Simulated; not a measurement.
# Ti2NO2 MXene bilayer (AA) in a perpendicular field

Wanted: the out-of-plane response of the Ti2NO2 MXene bilayer (AA). A positive field points along +c.

Main program and level: unnamed code; plane-wave DFT, PBE-D3(BJ), built-in PAW, in the first sound run; inputs show where later runs differ.

Report form: the programs' logs are mostly left out.

**1. Starting point**

The cell holds 10 atoms: 4 O, 4 Ti and 2 N. Its edges and angles: a = 3.029 Å, b = 3.029 Å, c = 55.632 Å, α = 90.0°, β = 90.0°, γ = 120.0°. Regions: layer 1: Ti2NO2 MXene, 5 atoms (2 O, 2 Ti and 1 N); layer 2: Ti2NO2 MXene, 5 atoms (2 O, 2 Ti and 1 N). Vacuum lies along c.

**2. Relaxing the slab**

The starting cell is a guess, so the in-plane lattice and the atoms are relaxed first, with the slab cut off from its images along the normal.

input.yaml

```yaml
crystal:
  lattice:
    - [3.02874, 0.0, 0.0]
    - [-1.51437, 2.6229657815, 0.0]
    - [0.0, 0.0, 55.6316826707]
  atoms:
    - { symbol: O, position: [0.3333333333, 0.6666666667, 0.3891667295] }
    - { symbol: Ti, position: [0.6666666667, 0.3333333333, 0.4100695766], spin: 1.0 }
    - { symbol: "N", position: [0.0, 0.0, 0.4315512225] }
    - { symbol: Ti, position: [0.3333333333, 0.6666666667, 0.4530328685], spin: 1.0 }
    - { symbol: O, position: [0.6666666667, 0.3333333333, 0.4739357156] }
    - { symbol: O, position: [0.3333333333, 0.6666666667, 0.5260642844] }
    - { symbol: Ti, position: [0.6666666667, 0.3333333333, 0.5469671315], spin: 1.0 }
    - { symbol: "N", position: [0.0, 0.0, 0.5684487775] }
    - { symbol: Ti, position: [0.3333333333, 0.6666666667, 0.5899304234], spin: 1.0 }
    - { symbol: O, position: [0.6666666667, 0.3333333333, 0.6108332705] }
  periodic: [true, true, false]
magnetization:
  spin_polarized: true
kpoints:
  mp_grid: { grid: [12, 12, 1] }
hamiltonian:
  xc: pbe
  dispersion: d3bj
scf:
  occupations: { method: fermi_dirac, width: 0.05 }
  convergence: { dr2_threshold: 1.0e-09 }
relax:
  f_tol: 0.004
  max_steps: 90
  cell: {}
output:
  write_potential: true
  write_density: true
  volumetric_format: npy
```

The run is started by

```sh
$ dft run input.yaml --threads 4 --pin off --max-ram 12288MiB --backend cpu --events-out ev --progress --plain --runs-dir out
```

The job ended after 2.4 min (4 threads of Intel Xeon Platinum 8488C (Sapphire Rapids), shared host; peak memory 1.5 GiB).

Relaxation path:

```csv
step,energy less that of the first step (eV),largest force component (eV/Å),volume (Å³)
1,0.0000,3.8340,441.95
2,-1.6792,0.7249,431.58
3,-1.7952,0.2275,425.50
4,-1.8215,0.0884,427.18
5,-1.8201,0.0613,429.03
6,-1.8220,0.0042,428.25
7,-1.8219,0.0019,428.29
8*,-1.8116,0.0023,428.29
9,-1.8120,0.0065,427.91
10,-1.8120,0.0008,427.87
11*,-1.8117,0.0008,427.87
```

Relaxation steps marked * repeat the geometry before them on a plane-wave basis chosen anew for their cell, so energy and pressure can jump there.

The run keeps the 12 symmetry operations that it works with, so distortions that break them were not tested.

```csv
cell as run,before,after,change
a (Å),3.029,2.980,-1.6 %
b (Å),3.029,2.980,-1.6 %
```

The atoms that moved most (Å, along periodic axes as changes of fractional coordinates times the final cell, across vacuum about the mean position):

```csv
atom,dx,dy,dz,length
O10,0.000,0.000,-0.559,0.559
O1,0.000,0.000,0.559,0.559
Ti4,0.000,0.000,0.476,0.476
Ti7,0.000,0.000,-0.476,0.476
N3,0.000,0.000,0.409,0.409
N8,0.000,0.000,-0.409,0.409
Ti2,0.000,0.000,0.345,0.345
Ti9,0.000,0.000,-0.345,0.345
```

This step gave:

| Item | Value |
| --- | --- |
| energy at zero smearing | -13053.1919 eV |

The lattice constant a goes from 3.029 to 2.980 Å.

**3. Single point, field 0, start network**

A sawtooth potential applies the field, turning back in the middle of the vacuum. With the dipole correction the typed value is the field outside the slab. The induced dipole is small, so the SCF threshold is tight.

The cell differs from the one that the last finished run ended in (c 55.632 → 29.214 Å).

input.yaml

```yaml
crystal:
  lattice:
    - [2.9800895706, 0.0, 0.0]
    - [-1.4900447853, 2.5808332737, 0.0]
    - [0.0, 0.0, 29.2142296506]
  atoms:
    - { symbol: O, position: [0.3333333333, 0.6666666667, 0.3080690509] }
    - { symbol: Ti, position: [0.6666666667, 0.3333333333, 0.3405415552] }
    - { symbol: "N", position: [0.0, 0.0, 0.3836686376] }
    - { symbol: Ti, position: [0.3333333333, 0.6666666667, 0.4268576928] }
    - { symbol: O, position: [0.6666666667, 0.3333333333, 0.4589620473] }
    - { symbol: O, position: [0.3333333333, 0.6666666667, 0.5410379527] }
    - { symbol: Ti, position: [0.6666666667, 0.3333333333, 0.5731423072] }
    - { symbol: "N", position: [0.0, 0.0, 0.6163313624] }
    - { symbol: Ti, position: [0.3333333333, 0.6666666667, 0.6594584448] }
    - { symbol: O, position: [0.6666666667, 0.3333333333, 0.6919309491] }
kpoints:
  mp_grid: { grid: [18, 18, 1] }
  band_path:
    path: [[0, 0, 0], [0.5, 0, 0], [0.33333333, 0.33333333, 0], [0, 0, 0]]
    npoints: 16
hamiltonian:
  xc: pbe
  dispersion: d3bj
scf:
  occupations: { method: fermi_dirac, width: 0.05 }
  convergence: { dr2_threshold: 1.0e-10 }
efield:
  axis: 3
  dipole_correction: true
  ramp_position: 0.97
  ramp_width: 0.06
  amplitude: 0
output:
  dos: { projected: true, e_range: [-6, 5] }
  bader: true
  write_potential: true
  write_density: true
  volumetric_format: npy
  elf: true
```

Elapsed: 31 s, on 4 threads; peak memory 0.89 GiB.

Numbers from this step:

```
energy at zero smearing   : -13053.1927 eV
work function, upper face : 5.762 eV
dipole along the normal   : 1.86e-7 e·Å
```

Running mean over a fixed 2.8 Å (it still follows the layers) of the planar mean; the ramp of the sawtooth is left out. Table of electron's electrostatic potential energy less the Fermi level by z:

z (Å), electron's electrostatic potential energy less the Fermi level (eV) and a bar from the least value:
```
      3.5        5.8 ##############################
      4.0        5.8 ##############################
      4.5        5.8 ##############################
      5.0        5.8 ##############################
      5.5        5.8 ##############################
      6.0        5.8 ##############################
      6.5        5.7 ##############################
      7.0        5.5 #############################
      7.5        4.0 ###########################
      8.0        1.1 ######################
      8.5       -2.3 ###############
      9.0       -5.6 #########
      9.5       -8.1 #####
     10.0      -10.2 #
     10.5      -10.6 
     11.0      -10.6 
     11.5      -10.6 
     12.0      -10.7 
     12.5      -10.0 #
     13.0       -7.8 #####
     13.5       -5.2 ##########
     14.0       -2.4 ###############
     14.5       -1.2 #################
     15.0       -1.7 ################
     15.5       -4.0 ############
     16.0       -6.8 #######
     16.5       -9.1 ###
     17.0      -10.6 
     17.5      -10.6 
     18.0      -10.6 
     18.5      -10.6 
     19.0      -10.6 
     19.5       -9.2 ###
     20.0       -6.8 #######
     20.5       -3.8 #############
     21.0       -0.3 ###################
     21.5        2.9 #########################
     22.0        5.0 #############################
     22.5        5.7 ##############################
     23.0        5.7 ##############################
     23.5        5.8 ##############################
     24.0        5.8 ##############################
     24.5        5.8 ##############################
     25.0        5.8 ##############################
     25.5        5.8 ##############################
     26.0        5.8 ##############################
```

The density of states has structure finer than the step of the table below, so its rows give means over 0.2 eV, whole bins alone (the curve runs from -6 to 1.66 eV). Peaks (eV: height): -5.94: 20.1, -5.34: 22.2, -5.26: 26.5, -4.73: 19.7, -4.46: 17.0, -3.82: 17.5, 1.00: 18.6.

Density of states against energy, zero at the Fermi level; means over each step:

```csv
energy (eV),density of states (states/eV a cell)
-5.8,12.0
-5.6,9.58
-5.4,11.9
-5.2,13.9
-5.0,9.68
-4.8,9.26
-4.6,8.40
-4.4,8.42
-4.2,7.82
-4.0,6.70
-3.8,9.45
-3.6,9.88
-3.4,8.69
-3.2,4.55
-3.0,2.69
-2.8,2.18
-2.6,2.98
-2.4,1.42
-2.2,0.0106
-2.0,0
-1.8,0
-1.6,0
-1.4,0
-1.2,0
-1.0,0
-0.8,0
-0.6,0.152
-0.4,1.74
-0.2,4.47
0.0,7.84
0.2,4.50
0.4,2.66
0.6,2.60
0.8,3.63
1.0,13.9
1.2,14.0
1.4,10.5
```

Projected DOS per atom over height of the atomic layer and energy from the Fermi level. Layers: O Ti N Ti O O Ti N Ti O from below.

Values in states/eV, 22 rows by 10 columns, each cell a mean:
```
0.18 2.09 0.24 2.21 0.19 0.19 2.21 0.24 2.09 0.18
0.25 3.25 0.32 3.23 0.24 0.24 3.23 0.32 3.25 0.25
0.09 0.92 0.13 0.93 0.09 0.09 0.93 0.13 0.92 0.09
0.07 0.55 0.07 0.54 0.07 0.07 0.54 0.07 0.55 0.07
0.22 1.32 0.13 1.30 0.21 0.21 1.30 0.13 1.32 0.22
0.20 0.62 0.05 0.63 0.19 0.19 0.63 0.05 0.62 0.20
0.03 0.06 0.00 0.08 0.02 0.02 0.08 0.00 0.06 0.03
0.00 0.00 0.00 0.00 0.00 0.00 0.00 0.00 0.00 0.00
0.00 0.00 0.00 0.00 0.00 0.00 0.00 0.00 0.00 0.00
0.00 0.00 0.00 0.00 0.00 0.00 0.00 0.00 0.00 0.00
0.00 0.00 0.00 0.00 0.00 0.00 0.00 0.00 0.00 0.00
0.14 0.02 0.25 0.02 0.15 0.15 0.02 0.25 0.02 0.14
0.33 0.06 0.52 0.06 0.32 0.32 0.06 0.52 0.06 0.33
0.35 0.10 0.56 0.10 0.33 0.33 0.10 0.56 0.10 0.35
1.18 0.23 1.44 0.25 1.21 1.21 0.25 1.44 0.23 1.18
1.17 0.32 1.14 0.41 1.50 1.50 0.41 1.14 0.32 1.17
1.39 0.37 0.69 0.30 0.99 0.99 0.30 0.69 0.37 1.39
2.00 0.43 0.26 0.24 1.00 1.00 0.24 0.26 0.43 2.00
1.36 0.52 0.24 0.52 1.86 1.86 0.52 0.24 0.52 1.36
1.38 0.90 1.20 0.99 1.63 1.63 0.99 1.20 0.90 1.38
1.19 0.84 1.03 0.82 1.18 1.18 0.82 1.03 0.84 1.19
1.73 0.90 1.21 0.68 1.27 1.27 0.68 1.21 0.90 1.73
```
Columns: height of the atomic layer (Å) from 9 to 20.2 (not evenly spaced); rows upwards: energy from the Fermi level (eV) from -5.96 to 1.6.

Electronic bands along the path, in eV, zero at the Fermi level:

```csv
point,band 37,band 38,band 39,band 40,band 41,band 42,band 43,band 44
Γ,-2.30,-2.30,-2.28,-2.28,0.02,0.02,0.03,0.03
halfway,-3.38,-3.34,-2.91,-2.84,-0.24,-0.11,0.88,0.90
M,-3.50,-3.45,-3.38,-3.32,-0.54,-0.31,0.96,1.13
halfway,-3.94,-3.82,-3.49,-3.31,0.03,0.19,1.02,1.11
K,-3.89,-3.89,-3.67,-3.67,0.57,0.58,0.97,0.97
halfway,-3.95,-3.66,-3.05,-2.93,0.03,0.09,0.85,0.91
Γ,-2.30,-2.30,-2.28,-2.28,0.02,0.02,0.03,0.03
```

Valence density in the ca plane at fractional y = 0.333, with atoms of Ti and O within 0.2 Å of it. It is the smooth field of the valence electrons, not physical close to the nuclei.

Values in units of 1e0 e/Å³, 5 rows by 16 columns, each cell a mean:
```
0.0 0.0 0.0 0.0 0.0 0.0 0.0 0.2 2.8 0.9 0.2 0.8 1.5 0.1 0.3 3.0
0.0 0.0 0.0 0.0 0.0 0.0 0.0 0.3 7.5 2.4 0.1 2.0 4.6 0.1 0.7 8.3
0.0 0.0 0.0 0.0 0.0 0.0 0.0 0.2 2.8 0.9 0.2 0.8 1.5 0.1 0.3 3.0
0.0 0.0 0.0 0.0 0.0 0.0 0.0 0.3 0.3 0.4 0.5 0.4 0.2 0.1 0.4 0.3
0.0 0.0 0.0 0.0 0.0 0.0 0.0 0.3 0.3 0.4 0.5 0.4 0.2 0.1 0.4 0.3
```
Columns run along c (16.0 Å, from fractional 0.05 to 0.60 of the cell), rows up along a (3.0 Å). Atoms in or near the plane, at fractional coordinates: Ti at (0.34, 0.67), O at (0.46, 0.67), Ti at (0.57, 0.67).

Electrostatic potential energy in the ca plane at fractional y = 0.333, with atoms of Ti and O within 0.2 Å of it. With pseudopotentials it is smooth inside the atoms' cores, unlike the true potential.

Values in eV, 5 rows by 16 columns, each cell a mean:
```
-26 -11   1  -6 -10   7  -3 -28  -7   1  -8  -5   8   9   9   9
-36 -20   3 -15 -29   7  -9 -37 -14   3 -21 -22   8   9   8   9
-26 -11   1  -6 -10   7  -3 -28  -7   1  -8  -5   8   9   9   9
 -2   0  -3  -9   4   8   3  -2   1  -5  -7   5   8   9   9   9
 -2   0  -3  -9   4   8   3  -2   1  -5  -7   5   8   9   9   9
```
Columns run along c (16.0 Å, from fractional 0.32 to 0.87 of the cell; values clipped at the 3rd and 97th percentile), rows up along a (3.0 Å). Atoms in or near the plane, at fractional coordinates: Ti at (0.34, 0.67), O at (0.46, 0.67), Ti at (0.57, 0.67), O at (0.69, 0.67).

ELF in the ca plane at fractional y = 0.333, with atoms of Ti and O within 0.2 Å of it. It is the smooth field of the valence electrons, not physical close to the nuclei.

Ten even steps from '0' (0.00) to '9' (0.82), each cell a mean:
```
00000000000000000012212552243113799610121355
00000000000000000000027556211138979940003656
00000000000000000000037226211148848950004613
00000000000000000000016665122137989940002666
00000000000000000012322442353113688510232244
00000000000000000125774113685111133101576311
00000000000000000136886214885222000001688522
00000000000000000025763112675111144201476311
```
Columns run along c (16.0 Å, from fractional 0.05 to 0.60 of the cell), rows up along a (3.0 Å). Atoms in or near the plane, at fractional coordinates: Ti at (0.34, 0.67), O at (0.46, 0.67), Ti at (0.57, 0.67).

The work function of the upper face is 5.76 eV.

**4. Single point, field 0.1 V/Å**

input.yaml, as its differences from that of step 3:

```diff
@@ -30,8 +30,6 @@
   dipole_correction: true
-  ramp_position: 0.97
-  ramp_width: 0.06
-  amplitude: 0
+  ramp_position: 0.9439
+  ramp_width: 0.1123
+  amplitude: 0.1
 output:
-  dos: { projected: true, e_range: [-6, 5] }
-  bader: true
   write_potential: true
@@ -39,2 +37 @@
   volumetric_format: npy
-  elf: true
```

It took 17 s on 4 threads; peak memory 0.85 GiB.

The dipole is 0.0522 e·Å.

**5. Atoms held, field -0.1 V/Å**

input.yaml, as its differences from that of step 4:

```diff
@@ -32,3 +32,3 @@
   ramp_width: 0.1123
-  amplitude: 0.1
+  amplitude: -0.1
 output:
```

It took 16 s on 4 threads; peak memory 0.86 GiB; 63 s of CPU time.

The dipole is -0.0522 e·Å.

**6. Atoms held, field 0.2 V/Å**

input.yaml, as its differences from that of step 5:

```diff
@@ -32,3 +32,3 @@
   ramp_width: 0.1123
-  amplitude: -0.1
+  amplitude: 0.2
 output:
```

The job ended after 16 s (4 threads; peak memory 0.86 GiB).

The dipole is 0.104 e·Å.

**7. Single point, field -0.2 V/Å**

input.yaml, as its differences from that of step 6:

```diff
@@ -32,3 +32,3 @@
   ramp_width: 0.1123
-  amplitude: 0.2
+  amplitude: -0.2
 output:
```

The job ended after 16 s (4 threads; peak memory 0.87 GiB).

The dipole is -0.104 e·Å.

**8. Atoms held, field 0.35 V/Å**

input.yaml, as its differences from that of step 7:

```diff
@@ -30,6 +30,8 @@
   dipole_correction: true
-  ramp_position: 0.9439
-  ramp_width: 0.1123
-  amplitude: -0.2
+  ramp_position: 0.9238
+  ramp_width: 0.1524
+  amplitude: 0.35
 output:
+  dos: { projected: true, e_range: [-6, 5] }
+  bader: true
   write_potential: true
@@ -37 +39,2 @@
   volumetric_format: npy
+  elf: true
```

It took 33 s on 4 threads; peak memory 0.9 GiB.

The dipole is 0.183 e·Å.

**9. Response, atoms held**

This step: plane-wave DFT, PBE-D3(BJ), built-in PAW; response to a field along the normal, atoms held.

The dipoles give the slope, and the difference of two potentials shows where the field is screened.

This step gave:

| Property | Result |
| --- | --- |
| equivalent conductor thickness p/(ε₀AE) | 12.28 Å |
| distance between the outer atoms | 11.21 Å |

The dipole of the cell by applied field:

```csv
applied field (V/Å),dipole of the cell (e·Å)
-0.200,-0.104
-0.100,-0.0522
0.000,1.9e-7
0.100,0.0522
0.200,0.104
0.350,0.183
```

Local field over the applied field, running mean. From the potentials at -0.1 and 0.1 V/Å; running mean over 2.5 Å. Local field over applied field against z:

```csv
z (Å),local field over applied field
4.5,1.000
5.0,1.000
5.5,0.998
6.0,0.993
6.5,0.976
7.0,0.926
7.5,0.815
8.0,0.659
8.5,0.480
9.0,0.308
9.5,0.165
10.0,0.0776
10.5,0.0336
11.0,0.0178
11.5,0.00766
12.0,-2.5e-5
12.5,-0.00218
13.0,-0.00276
13.5,-0.00539
14.0,-0.00725
14.5,-0.00745
15.0,-0.00739
15.5,-0.00651
16.0,-0.00370
16.5,-0.00236
17.0,-0.00134
17.5,0.00360
18.0,0.0135
18.5,0.0248
19.0,0.0547
19.5,0.120
20.0,0.241
20.5,0.404
21.0,0.584
21.5,0.752
22.0,0.886
22.5,0.961
23.0,0.988
23.5,0.997
24.0,0.999
24.5,1.000
25.0,1.000
```

Electrons, planar mean, per unit field. Induced electron density against z:

z (Å), induced electron density (e/Å³ per V/Å) and a bar from the least value:
```
        5    0.00000 #################
        6    0.00002 #################
        7    0.00033 ##################
        8    0.00275 ##############################
        9    0.00164 #########################
       10    0.00009 #################
       11    0.00016 ##################
       12   -0.00009 #################
       13   -0.00002 #################
       14    0.00006 #################
       15   -0.00004 #################
       16    0.00000 #################
       17   -0.00003 #################
       18   -0.00019 ################
       19   -0.00005 #################
       20   -0.00191 ########
       21   -0.00357 
       22   -0.00055 ##############
       23   -0.00004 #################
       24    0.00000 #################
       25    0.00000 #################
```

By hand: between -0.1 and 0.1 V/Å the dipole changes by 0.1044 e·Å, a slope of 0.5220 e·Å²/V. A perfect conductor of thickness t has p = ε₀AEt, so t = 180.95 × 0.5220 / 7.691 = 12.28 Å (e/ε₀ = 180.95 V·Å, A in Å²).

The induced dipole is that of a conductor 12.28 Å thick.

**10. Field on, atoms free, field 0.1 V/Å**

This step: plane-wave DFT, PBE-D3(BJ), built-in PAW.

Now the atoms may follow the field. A weak field makes forces of meV/Å to tens of meV/Å, so the force tolerance is set well below the usual one.

input.yaml, as its differences from that of step 8:

```diff
@@ -17,6 +17,3 @@
 kpoints:
-  mp_grid: { grid: [18, 18, 1] }
-  band_path:
-    path: [[0, 0, 0], [0.5, 0, 0], [0.33333333, 0.33333333, 0], [0, 0, 0]]
-    npoints: 16
+  mp_grid: { grid: [12, 12, 1] }
 hamiltonian:
@@ -30,8 +27,9 @@
   dipole_correction: true
-  ramp_position: 0.9238
-  ramp_width: 0.1524
-  amplitude: 0.35
+  ramp_position: 0.9439
+  ramp_width: 0.1123
+  amplitude: 0.1
+relax:
+  f_tol: 0.001
+  max_steps: 60
 output:
-  dos: { projected: true, e_range: [-6, 5] }
-  bader: true
   write_potential: true
@@ -39,2 +37 @@
   volumetric_format: npy
-  elf: true
```

Wall time 13 s (4 threads); peak memory 0.71 GiB.

Hardly anything moved in the relaxation; the energy changed by under 0.2 meV an atom.

Numbers from this step:

| Property | Result |
| --- | --- |
| energy at zero smearing | -13053.1968 eV |
| dipole along the normal | 0.05365 e·Å |

The relaxation took 3 steps and lowered the energy by 7.3e-5 eV; the largest force on the free atoms ends at 8.1e-4 eV/Å.

The dipole is 0.0537 e·Å.

**11. Relaxing in the field, field -0.1 V/Å**

The opposite sign, again from the field-free geometry; the difference of the two cancels what relaxes without a field.

input.yaml, as its differences from that of step 10:

```diff
@@ -29,3 +29,3 @@
   ramp_width: 0.1123
-  amplitude: 0.1
+  amplitude: -0.1
 relax:
```

Wall time 12 s (4 threads); peak memory 0.71 GiB; 47 s of CPU time.

No atom moved by 0.005 Å in the relaxation.

Numbers from this step:

| Quantity | Value |
| --- | --- |
| dipole along the normal | -0.05365 e·Å |

The relaxation took 3 steps and lowered the energy by 7.3e-5 eV; the largest force on the free atoms ends at 8.1e-4 eV/Å.

The dipole is -0.0537 e·Å.

(Part 1 of 2 ends here.)

[Logs are printed without paths, hosts, clocks, repeated set-up lines and the standing remarks that a program may print on its own settings, such as how far it seeks lower states.]

[Hosts, paths, dates, database ids (printed as entryN), source tags and the programs' standing remarks are cut or masked in the printed files.]

[Maps of the electrostatic potential energy from the program leave out the sawtooth potential of an applied field or a dipole correction, so their vacuum need not be flat; planar profiles and work functions include it.]
